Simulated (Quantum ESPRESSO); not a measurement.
# 2H-TaS2, 1 layer: vacuum convergence, part 2 of 3

Wanted: the cheapest sound input for 2H-TaS2, 1 layer, from a series that sets result against time.

Quantum ESPRESSO 7.5; plane-wave DFT, PBE, GBRV ultrasoft pseudopotentials.

So far. Step 2 (Self-consistent run: 24 Å of vacuum): The run needed 15 iterations to bring the estimated error under 1e-07 Ry; the largest force on any atom, held or free, is 2.56 eV/Å, so this geometry is far from relaxed and its levels are not those of the real material. The starting moments died out. Step 3 (Potential by pp.x): Inside the slab this potential holds the local part of the pseudopotentials, which can be repulsive at the nuclei; only its value in the vacuum has a meaning of its own.

**4. Self-consistent run: 18 Å of vacuum**

Input file c2.in:

```
&control
  prefix = 'c2'
  outdir = './out'
  pseudo_dir = './pseudo'
  calculation = 'scf'
  tprnfor = .true.
/
&system
  ibrav = 0
  nat = 3
  ntyp = 2
  ecutwfc = 40
  ecutrho = 200
  occupations = 'smearing'
  smearing = 'fd'
  degauss = 0.004
  nspin = 2
  starting_magnetization(2) = 0.17
/
&electrons
  conv_thr = 1e-07
  mixing_beta = 0.4
  electron_maxstep = 120
  mixing_mode = 'local-TF'
/
ATOMIC_SPECIES
  S   32.0600  s_pbe_v1.4.uspp.F.UPF
  Ta  180.9479  ta_pbe_v1.uspp.F.UPF
CELL_PARAMETERS angstrom
  3.34000000000000 0.00000000000000 0.00000000000000
  -1.67000000000000 2.89252484864002 0.00000000000000
  0.00000000000000 0.00000000000000 21.48796024442176
ATOMIC_POSITIONS crystal
  S   0.333333333333 0.666666666667 0.418839196351
  Ta  0.000000000000 0.000000000000 0.500000000000
  S   0.333333333333 0.666666666667 0.581160803649
K_POINTS automatic
  12 12 1 0 0 0
```

The run is started by

```bash
> OMP_NUM_THREADS=1 mpirun -n 4 pw.x -nk 4 -in c2.in > c2.out
```

The program printed:

```text
[banner, memory and clock lines left out]
Program PWSCF v.7.5 starts
[...]
Message from routine setup:
[...]
number of electrons       =        25.00
     number of Kohn-Sham states=           17
     kinetic-energy cutoff     =      40.0000  Ry
     charge density cutoff     =     200.0000  Ry
[...]
number of k points=    19  Fermi-Dirac smearing, width (Ry)=  0.0040
[...]
Dense  grid:    66945 G-vectors     FFT dimensions: (  30,  30, 192)
[...]
negative rho (up, down):  5.305E-02 3.759E-02
     Starting wfcs are   21 randomized atomic wfcs
[...]
negative rho (up, down):  5.002E-02 4.027E-02
[...]
estimated scf accuracy    <       0.22140496 Ry
     total magnetization       =     0.75 Bohr mag/cell
     absolute magnetization    =     0.88 Bohr mag/cell
[...]
negative rho (up, down):  4.676E-02 4.436E-02
[...]
estimated scf accuracy    <       0.07568798 Ry
     total magnetization       =     0.71 Bohr mag/cell
     absolute magnetization    =     0.81 Bohr mag/cell
[...]
negative rho (up, down):  4.724E-02 4.657E-02
[...]
estimated scf accuracy    <       0.01279709 Ry
     total magnetization       =     0.62 Bohr mag/cell
     absolute magnetization    =     0.68 Bohr mag/cell
[...]
negative rho (up, down):  4.699E-02 4.768E-02
[...]
estimated scf accuracy    <       0.00320848 Ry
     total magnetization       =     0.56 Bohr mag/cell
     absolute magnetization    =     0.60 Bohr mag/cell
[...]
negative rho (up, down):  4.720E-02 4.717E-02
[...]
estimated scf accuracy    <       0.00075803 Ry
     total magnetization       =     0.51 Bohr mag/cell
     absolute magnetization    =     0.53 Bohr mag/cell
[...]
negative rho (up, down):  4.746E-02 4.728E-02
[...]
estimated scf accuracy    <       0.00177020 Ry
     total magnetization       =     0.43 Bohr mag/cell
     absolute magnetization    =     0.44 Bohr mag/cell
[...]
negative rho (up, down):  4.702E-02 4.727E-02
[...]
estimated scf accuracy    <       0.00053129 Ry
     total magnetization       =     0.39 Bohr mag/cell
     absolute magnetization    =     0.40 Bohr mag/cell
[...]
negative rho (up, down):  4.742E-02 4.761E-02
[...]
estimated scf accuracy    <       0.00009375 Ry
     total magnetization       =     0.28 Bohr mag/cell
     absolute magnetization    =     0.29 Bohr mag/cell
[...]
negative rho (up, down):  4.785E-02 4.796E-02
[...]
estimated scf accuracy    <       0.00025550 Ry
     total magnetization       =     0.22 Bohr mag/cell
     absolute magnetization    =     0.23 Bohr mag/cell
[...]
negative rho (up, down):  4.779E-02 4.786E-02
[...]
estimated scf accuracy    <       0.00001527 Ry
     total magnetization       =     0.12 Bohr mag/cell
     absolute magnetization    =     0.13 Bohr mag/cell
[...]
negative rho (up, down):  4.757E-02 4.758E-02
[...]
estimated scf accuracy    <       0.00000402 Ry
     total magnetization       =     0.11 Bohr mag/cell
     absolute magnetization    =     0.12 Bohr mag/cell
[...]
negative rho (up, down):  4.756E-02 4.758E-02
[...]
estimated scf accuracy    <       0.00000083 Ry
     total magnetization       =     0.09 Bohr mag/cell
     absolute magnetization    =     0.10 Bohr mag/cell
[...]
negative rho (up, down):  4.756E-02 4.758E-02
[...]
estimated scf accuracy    <       0.00000016 Ry
     total magnetization       =     0.09 Bohr mag/cell
     absolute magnetization    =     0.09 Bohr mag/cell
[...]
negative rho (up, down):  4.756E-02 4.758E-02
[...]
estimated scf accuracy    <       0.00000013 Ry
     total magnetization       =     0.09 Bohr mag/cell
     absolute magnetization    =     0.09 Bohr mag/cell
[...]
negative rho (up, down):  4.756E-02 4.759E-02
[...]
estimated scf accuracy    <       0.00000014 Ry
     total magnetization       =     0.08 Bohr mag/cell
     absolute magnetization    =     0.08 Bohr mag/cell
[...]
negative rho (up, down):  4.756E-02 4.758E-02
[...]
the Fermi energy is    -1.5199 ev
!    total energy              =    -190.27306583 Ry
     estimated scf accuracy    <       0.00000009 Ry
     smearing contrib. (-TS)   =      -0.00190322 Ry
     internal energy E=F+TS    =    -190.27116261 Ry
[...]
one-electron contribution =    -985.00001531 Ry
     hartree contribution      =     491.75480381 Ry
     xc contribution           =     -58.89603943 Ry
     ewald contribution        =     361.87008832 Ry
     total magnetization       =     0.07 Bohr mag/cell
     absolute magnetization    =     0.07 Bohr mag/cell
     convergence has been achieved in  16 iterations
     negative rho (up, down):  4.756E-02 4.758E-02
[...]
Total force =     0.140786     Total SCF correction =     0.000510
[...]
```

Wall time 36 s (4 MPI ranks of Arm Neoverse V2, shared host); peak memory 0.5 GiB; 2.4 min of CPU time.

Numbers from this step:

| Quantity | Value |
| --- | --- |
| free energy | -2588.7969 eV |
| Fermi energy | -1.520 eV |
| magnetization | 0.07 μB |
| absolute magnetization | 0.07 μB |
| site moments | 0.0027, 0.0316, 0.0027 μB |

The program's own clock; routines nest. Time by routine:

```tsv
routine	wall time (s)	calls
PWSCF	35.46	1
electrons	33.67	1
c_bands	17.72	17
cegterg	15.48	170
h_psi	12.03	582
fftw	10.14	17328
vloc_psi	9.75	582
sum_band	7.32	17
mix_rho	4.1	17
newd	2.79	17
ffts	2.02	1913
v_of_rho	1.85	17
calbec	1.64	792
init_run	1.14	1
```

**5. Potential by pp.x**

Input file c2.pot.in:

```
&inputpp
  prefix = 'c2'
  outdir = './out'
  filplot = 'c2.pot.dat'
  plot_num = 11
/
```

The run is started by

```bash
> OMP_NUM_THREADS=1 mpirun -n 4 pp.x -in c2.pot.in > c2.pot.out
```

Run time: 1.1 s. Hardware: 4 MPI ranks; peak memory 0.13 GiB.

This step gave:

```
potential in the middle of the vacuum, over the Fermi level : 5.867 eV
```

Counted from each run's own zero (the Fermi level), the vacuum level differs from the first run's by -1 meV.

**6. Ground state: 14 Å of vacuum**

c4.in, as its differences from the input of step 4:

```diff
@@ -1,3 +1,3 @@
 &control
-  prefix = 'c2'
+  prefix = 'c4'
   outdir = './out'
@@ -31,7 +31,7 @@
   -1.67000000000000 2.89252484864002 0.00000000000000
-  0.00000000000000 0.00000000000000 21.48796024442176
+  0.00000000000000 0.00000000000000 17.48796024442176
 ATOMIC_POSITIONS crystal
-  S   0.333333333333 0.666666666667 0.418839196351
+  S   0.333333333333 0.666666666667 0.400275383873
   Ta  0.000000000000 0.000000000000 0.500000000000
-  S   0.333333333333 0.666666666667 0.581160803649
+  S   0.333333333333 0.666666666667 0.599724616127
 K_POINTS automatic
```

The run is started by

```bash
> OMP_NUM_THREADS=1 mpirun -n 4 pw.x -nk 4 -in c4.in > c4.out
```

The program printed:

```text
[banner, memory and clock lines left out]
Program PWSCF v.7.5 starts
[...]
Message from routine setup:
[...]
number of electrons       =        25.00
     number of Kohn-Sham states=           17
     kinetic-energy cutoff     =      40.0000  Ry
     charge density cutoff     =     200.0000  Ry
[...]
number of k points=    19  Fermi-Dirac smearing, width (Ry)=  0.0040
[...]
Dense  grid:    54491 G-vectors     FFT dimensions: (  30,  30, 150)
[...]
negative rho (up, down):  5.387E-02 3.816E-02
     Starting wfcs are   21 randomized atomic wfcs
[...]
negative rho (up, down):  5.083E-02 4.092E-02
[...]
estimated scf accuracy    <       0.22139278 Ry
     total magnetization       =     0.75 Bohr mag/cell
     absolute magnetization    =     0.88 Bohr mag/cell
[...]
negative rho (up, down):  4.761E-02 4.514E-02
[...]
estimated scf accuracy    <       0.07517571 Ry
     total magnetization       =     0.71 Bohr mag/cell
     absolute magnetization    =     0.81 Bohr mag/cell
[...]
negative rho (up, down):  4.808E-02 4.729E-02
[...]
estimated scf accuracy    <       0.01287340 Ry
     total magnetization       =     0.62 Bohr mag/cell
     absolute magnetization    =     0.68 Bohr mag/cell
[...]
negative rho (up, down):  4.775E-02 4.836E-02
[...]
estimated scf accuracy    <       0.00331538 Ry
     total magnetization       =     0.56 Bohr mag/cell
     absolute magnetization    =     0.60 Bohr mag/cell
[...]
negative rho (up, down):  4.791E-02 4.783E-02
[...]
estimated scf accuracy    <       0.00075865 Ry
     total magnetization       =     0.51 Bohr mag/cell
     absolute magnetization    =     0.53 Bohr mag/cell
[...]
negative rho (up, down):  4.815E-02 4.793E-02
[...]
estimated scf accuracy    <       0.00180422 Ry
     total magnetization       =     0.43 Bohr mag/cell
     absolute magnetization    =     0.44 Bohr mag/cell
[...]
negative rho (up, down):  4.773E-02 4.794E-02
[...]
estimated scf accuracy    <       0.00045579 Ry
     total magnetization       =     0.39 Bohr mag/cell
     absolute magnetization    =     0.39 Bohr mag/cell
[...]
negative rho (up, down):  4.791E-02 4.806E-02
[...]
estimated scf accuracy    <       0.00005036 Ry
     total magnetization       =     0.29 Bohr mag/cell
     absolute magnetization    =     0.30 Bohr mag/cell
[...]
negative rho (up, down):  4.808E-02 4.817E-02
[...]
estimated scf accuracy    <       0.00018615 Ry
     total magnetization       =     0.24 Bohr mag/cell
     absolute magnetization    =     0.25 Bohr mag/cell
[...]
negative rho (up, down):  4.813E-02 4.819E-02
[...]
estimated scf accuracy    <       0.00000144 Ry
     total magnetization       =     0.19 Bohr mag/cell
     absolute magnetization    =     0.20 Bohr mag/cell
[...]
negative rho (up, down):  4.816E-02 4.819E-02
[...]
estimated scf accuracy    <       0.00000120 Ry
     total magnetization       =     0.18 Bohr mag/cell
     absolute magnetization    =     0.19 Bohr mag/cell
[...]
negative rho (up, down):  4.817E-02 4.820E-02
[...]
estimated scf accuracy    <       0.00000191 Ry
     total magnetization       =     0.16 Bohr mag/cell
     absolute magnetization    =     0.17 Bohr mag/cell
[...]
negative rho (up, down):  4.817E-02 4.820E-02
[...]
estimated scf accuracy    <       0.00000047 Ry
     total magnetization       =     0.15 Bohr mag/cell
     absolute magnetization    =     0.16 Bohr mag/cell
[...]
negative rho (up, down):  4.818E-02 4.821E-02
[...]
estimated scf accuracy    <       0.00000036 Ry
     total magnetization       =     0.14 Bohr mag/cell
     absolute magnetization    =     0.15 Bohr mag/cell
[...]
negative rho (up, down):  4.818E-02 4.818E-02
[...]
the Fermi energy is    -0.5264 ev
!    total energy              =    -190.27305854 Ry
     estimated scf accuracy    <       0.00000009 Ry
     smearing contrib. (-TS)   =      -0.00190438 Ry
     internal energy E=F+TS    =    -190.27115416 Ry
[...]
one-electron contribution =    -713.39934189 Ry
     hartree contribution      =     356.86784267 Ry
     xc contribution           =     -58.89596560 Ry
     ewald contribution        =     225.15631066 Ry
     total magnetization       =     0.05 Bohr mag/cell
     absolute magnetization    =     0.05 Bohr mag/cell
     convergence has been achieved in  15 iterations
     negative rho (up, down):  4.818E-02 4.818E-02
[...]
Total force =     0.140901     Total SCF correction =     0.000486
[...]
```

Wall time 27 s (4 MPI ranks); peak memory 0.58 GiB.

This step gave:

```
free energy             : -2588.7968 eV
energy at zero smearing : -2588.7839 eV
Fermi energy            : -0.5264 eV
magnetization           : 0.05 μB
absolute magnetization  : 0.05 μB
site moments            : 0.002, 0.0229, 0.002 μB
```

The program's own clock; routines nest. Time by routine:

```tsv
routine	wall time (s)	calls
PWSCF	26.56	1
electrons	25.01	1
c_bands	13.15	16
cegterg	11.57	160
h_psi	8.85	584
fftw	7.38	16838
vloc_psi	7.06	584
sum_band	5.43	16
mix_rho	2.96	16
newd	2.2	16
ffts	1.58	1778
v_of_rho	1.4	16
calbec	1.27	784
init_run	0.99	1
```

**7. Potential by pp.x**

Input file c4.pot.in:

```
&inputpp
  prefix = 'c4'
  outdir = './out'
  filplot = 'c4.pot.dat'
  plot_num = 11
/
```

The run is started by

```bash
> OMP_NUM_THREADS=1 mpirun -n 4 pp.x -in c4.pot.in > c4.pot.out
```

The job ended after 0.98 s (4 MPI ranks; peak memory 0.12 GiB).

Numbers from this step:

- potential in the middle of the vacuum, over the Fermi level: 5.868 eV

Counted from each run's own zero (the Fermi level), the vacuum level differs from the first run's by -0 meV.

**8. Self-consistent run: 12 Å of vacuum**

c6.in, as its differences from the input of step 6:

```diff
@@ -1,3 +1,3 @@
 &control
-  prefix = 'c4'
+  prefix = 'c6'
   outdir = './out'
@@ -31,7 +31,7 @@
   -1.67000000000000 2.89252484864002 0.00000000000000
-  0.00000000000000 0.00000000000000 17.48796024442176
+  0.00000000000000 0.00000000000000 15.48796024442176
 ATOMIC_POSITIONS crystal
-  S   0.333333333333 0.666666666667 0.400275383873
+  S   0.333333333333 0.666666666667 0.387397688612
   Ta  0.000000000000 0.000000000000 0.500000000000
-  S   0.333333333333 0.666666666667 0.599724616127
+  S   0.333333333333 0.666666666667 0.612602311388
 K_POINTS automatic
```

The run is started by

```bash
> OMP_NUM_THREADS=1 mpirun -n 4 pw.x -nk 4 -in c6.in > c6.out
```

The program printed:

```text
[banner, memory and clock lines left out]
Program PWSCF v.7.5 starts
[...]
Message from routine setup:
[...]
number of electrons       =        25.00
     number of Kohn-Sham states=           17
     kinetic-energy cutoff     =      40.0000  Ry
     charge density cutoff     =     200.0000  Ry
[...]
number of k points=    19  Fermi-Dirac smearing, width (Ry)=  0.0040
[...]
Dense  grid:    48269 G-vectors     FFT dimensions: (  30,  30, 135)
[...]
negative rho (up, down):  5.501E-02 3.895E-02
     Starting wfcs are   21 randomized atomic wfcs
[...]
negative rho (up, down):  5.195E-02 4.174E-02
[...]
estimated scf accuracy    <       0.22140497 Ry
     total magnetization       =     0.75 Bohr mag/cell
     absolute magnetization    =     0.88 Bohr mag/cell
[...]
negative rho (up, down):  4.873E-02 4.621E-02
[...]
estimated scf accuracy    <       0.07590004 Ry
     total magnetization       =     0.71 Bohr mag/cell
     absolute magnetization    =     0.81 Bohr mag/cell
[...]
negative rho (up, down):  4.934E-02 4.855E-02
[...]
estimated scf accuracy    <       0.01276924 Ry
     total magnetization       =     0.62 Bohr mag/cell
     absolute magnetization    =     0.68 Bohr mag/cell
[...]
negative rho (up, down):  4.902E-02 4.970E-02
[...]
estimated scf accuracy    <       0.00332537 Ry
     total magnetization       =     0.56 Bohr mag/cell
     absolute magnetization    =     0.60 Bohr mag/cell
[...]
negative rho (up, down):  4.918E-02 4.914E-02
[...]
estimated scf accuracy    <       0.00072029 Ry
     total magnetization       =     0.51 Bohr mag/cell
     absolute magnetization    =     0.53 Bohr mag/cell
[...]
negative rho (up, down):  4.945E-02 4.925E-02
[...]
estimated scf accuracy    <       0.00168693 Ry
     total magnetization       =     0.43 Bohr mag/cell
     absolute magnetization    =     0.44 Bohr mag/cell
[...]
negative rho (up, down):  4.900E-02 4.921E-02
[...]
estimated scf accuracy    <       0.00037818 Ry
     total magnetization       =     0.38 Bohr mag/cell
     absolute magnetization    =     0.39 Bohr mag/cell
[...]
negative rho (up, down):  4.913E-02 4.927E-02
[...]
estimated scf accuracy    <       0.00002929 Ry
     total magnetization       =     0.30 Bohr mag/cell
     absolute magnetization    =     0.31 Bohr mag/cell
[...]
negative rho (up, down):  4.928E-02 4.940E-02
[...]
estimated scf accuracy    <       0.00010710 Ry
     total magnetization       =     0.26 Bohr mag/cell
     absolute magnetization    =     0.27 Bohr mag/cell
[...]
negative rho (up, down):  4.934E-02 4.943E-02
[...]
estimated scf accuracy    <       0.00000178 Ry
     total magnetization       =     0.23 Bohr mag/cell
     absolute magnetization    =     0.23 Bohr mag/cell
[...]
negative rho (up, down):  4.939E-02 4.943E-02
[...]
estimated scf accuracy    <       0.00000090 Ry
     total magnetization       =     0.22 Bohr mag/cell
     absolute magnetization    =     0.22 Bohr mag/cell
[...]
negative rho (up, down):  4.940E-02 4.944E-02
[...]
estimated scf accuracy    <       0.00000204 Ry
     total magnetization       =     0.19 Bohr mag/cell
     absolute magnetization    =     0.20 Bohr mag/cell
[...]
negative rho (up, down):  4.940E-02 4.945E-02
[...]
estimated scf accuracy    <       0.00000062 Ry
     total magnetization       =     0.17 Bohr mag/cell
     absolute magnetization    =     0.17 Bohr mag/cell
[...]
negative rho (up, down):  4.941E-02 4.944E-02
[...]
estimated scf accuracy    <       0.00000038 Ry
     total magnetization       =     0.13 Bohr mag/cell
     absolute magnetization    =     0.13 Bohr mag/cell
[...]
negative rho (up, down):  4.940E-02 4.942E-02
[...]
estimated scf accuracy    <       0.00000022 Ry
     total magnetization       =     0.03 Bohr mag/cell
     absolute magnetization    =     0.03 Bohr mag/cell
[...]
negative rho (up, down):  4.941E-02 4.941E-02
[...]
estimated scf accuracy    <       0.00000016 Ry
     total magnetization       =     0.02 Bohr mag/cell
     absolute magnetization    =     0.02 Bohr mag/cell
[...]
negative rho (up, down):  4.941E-02 4.941E-02
[...]
estimated scf accuracy    <       0.00000016 Ry
     total magnetization       =     0.01 Bohr mag/cell
     absolute magnetization    =     0.01 Bohr mag/cell
[...]
negative rho (up, down):  4.941E-02 4.941E-02
[...]
the Fermi energy is     0.1631 ev
!    total energy              =    -190.27307782 Ry
     estimated scf accuracy    <       0.00000004 Ry
     smearing contrib. (-TS)   =      -0.00190577 Ry
     internal energy E=F+TS    =    -190.27117205 Ry
[...]
one-electron contribution =    -580.54292672 Ry
     hartree contribution      =     291.07336851 Ry
     xc contribution           =     -58.89596009 Ry
     ewald contribution        =     158.09434625 Ry
     total magnetization       =     0.00 Bohr mag/cell
     absolute magnetization    =     0.00 Bohr mag/cell
     convergence has been achieved in  18 iterations
     negative rho (up, down):  4.941E-02 4.941E-02
[...]
Total force =     0.140924     Total SCF correction =     0.000495
[...]
```

Elapsed: 27 s, on 4 MPI ranks; peak memory 0.57 GiB.

Numbers from this step:

| Quantity | Value |
| --- | --- |
| free energy | -2588.7971 eV |
| energy at zero smearing | -2588.7841 eV |
| Fermi energy | 0.1631 eV |

The program's own clock; routines nest. Time by routine:

```tsv
routine	wall time (s)	calls
PWSCF	26.7	1
electrons	25.36	1
c_bands	13.95	19
cegterg	12.32	190
h_psi	9.1	765
fftw	7.35	21034
vloc_psi	7.13	765
sum_band	5.35	19
mix_rho	2.7	19
newd	1.9	19
v_of_rho	1.52	19
calbec	1.37	995
ffts	1.33	2033
h_psi:calbec	0.97	765
```

**9. Electrostatic potential**

Input file c6.pot.in:

```
&inputpp
  prefix = 'c6'
  outdir = './out'
  filplot = 'c6.pot.dat'
  plot_num = 11
/
```

The run is started by

```bash
> OMP_NUM_THREADS=1 mpirun -n 4 pp.x -in c6.pot.in > c6.pot.out
```

It took 0.96 s on 4 MPI ranks; peak memory 0.11 GiB; 3.5 s of CPU time.

Counted from each run's own zero (the Fermi level), the vacuum level differs from the first run's by -0 meV.

(Part 2 of 3 ends here.)

[Logs are printed without paths, hosts, clocks, repeated set-up lines and the standing remarks that a program may print on its own settings, such as how far it seeks lower states.]

[Hosts, paths, dates, database ids (printed as entryN), source tags and the programs' standing remarks are cut or masked in the printed files.]

[Maps of the electrostatic potential energy from the unnamed code leave out the sawtooth potential of an applied field or a dipole correction, so their vacuum need not be flat; planar profiles and work functions include it.]
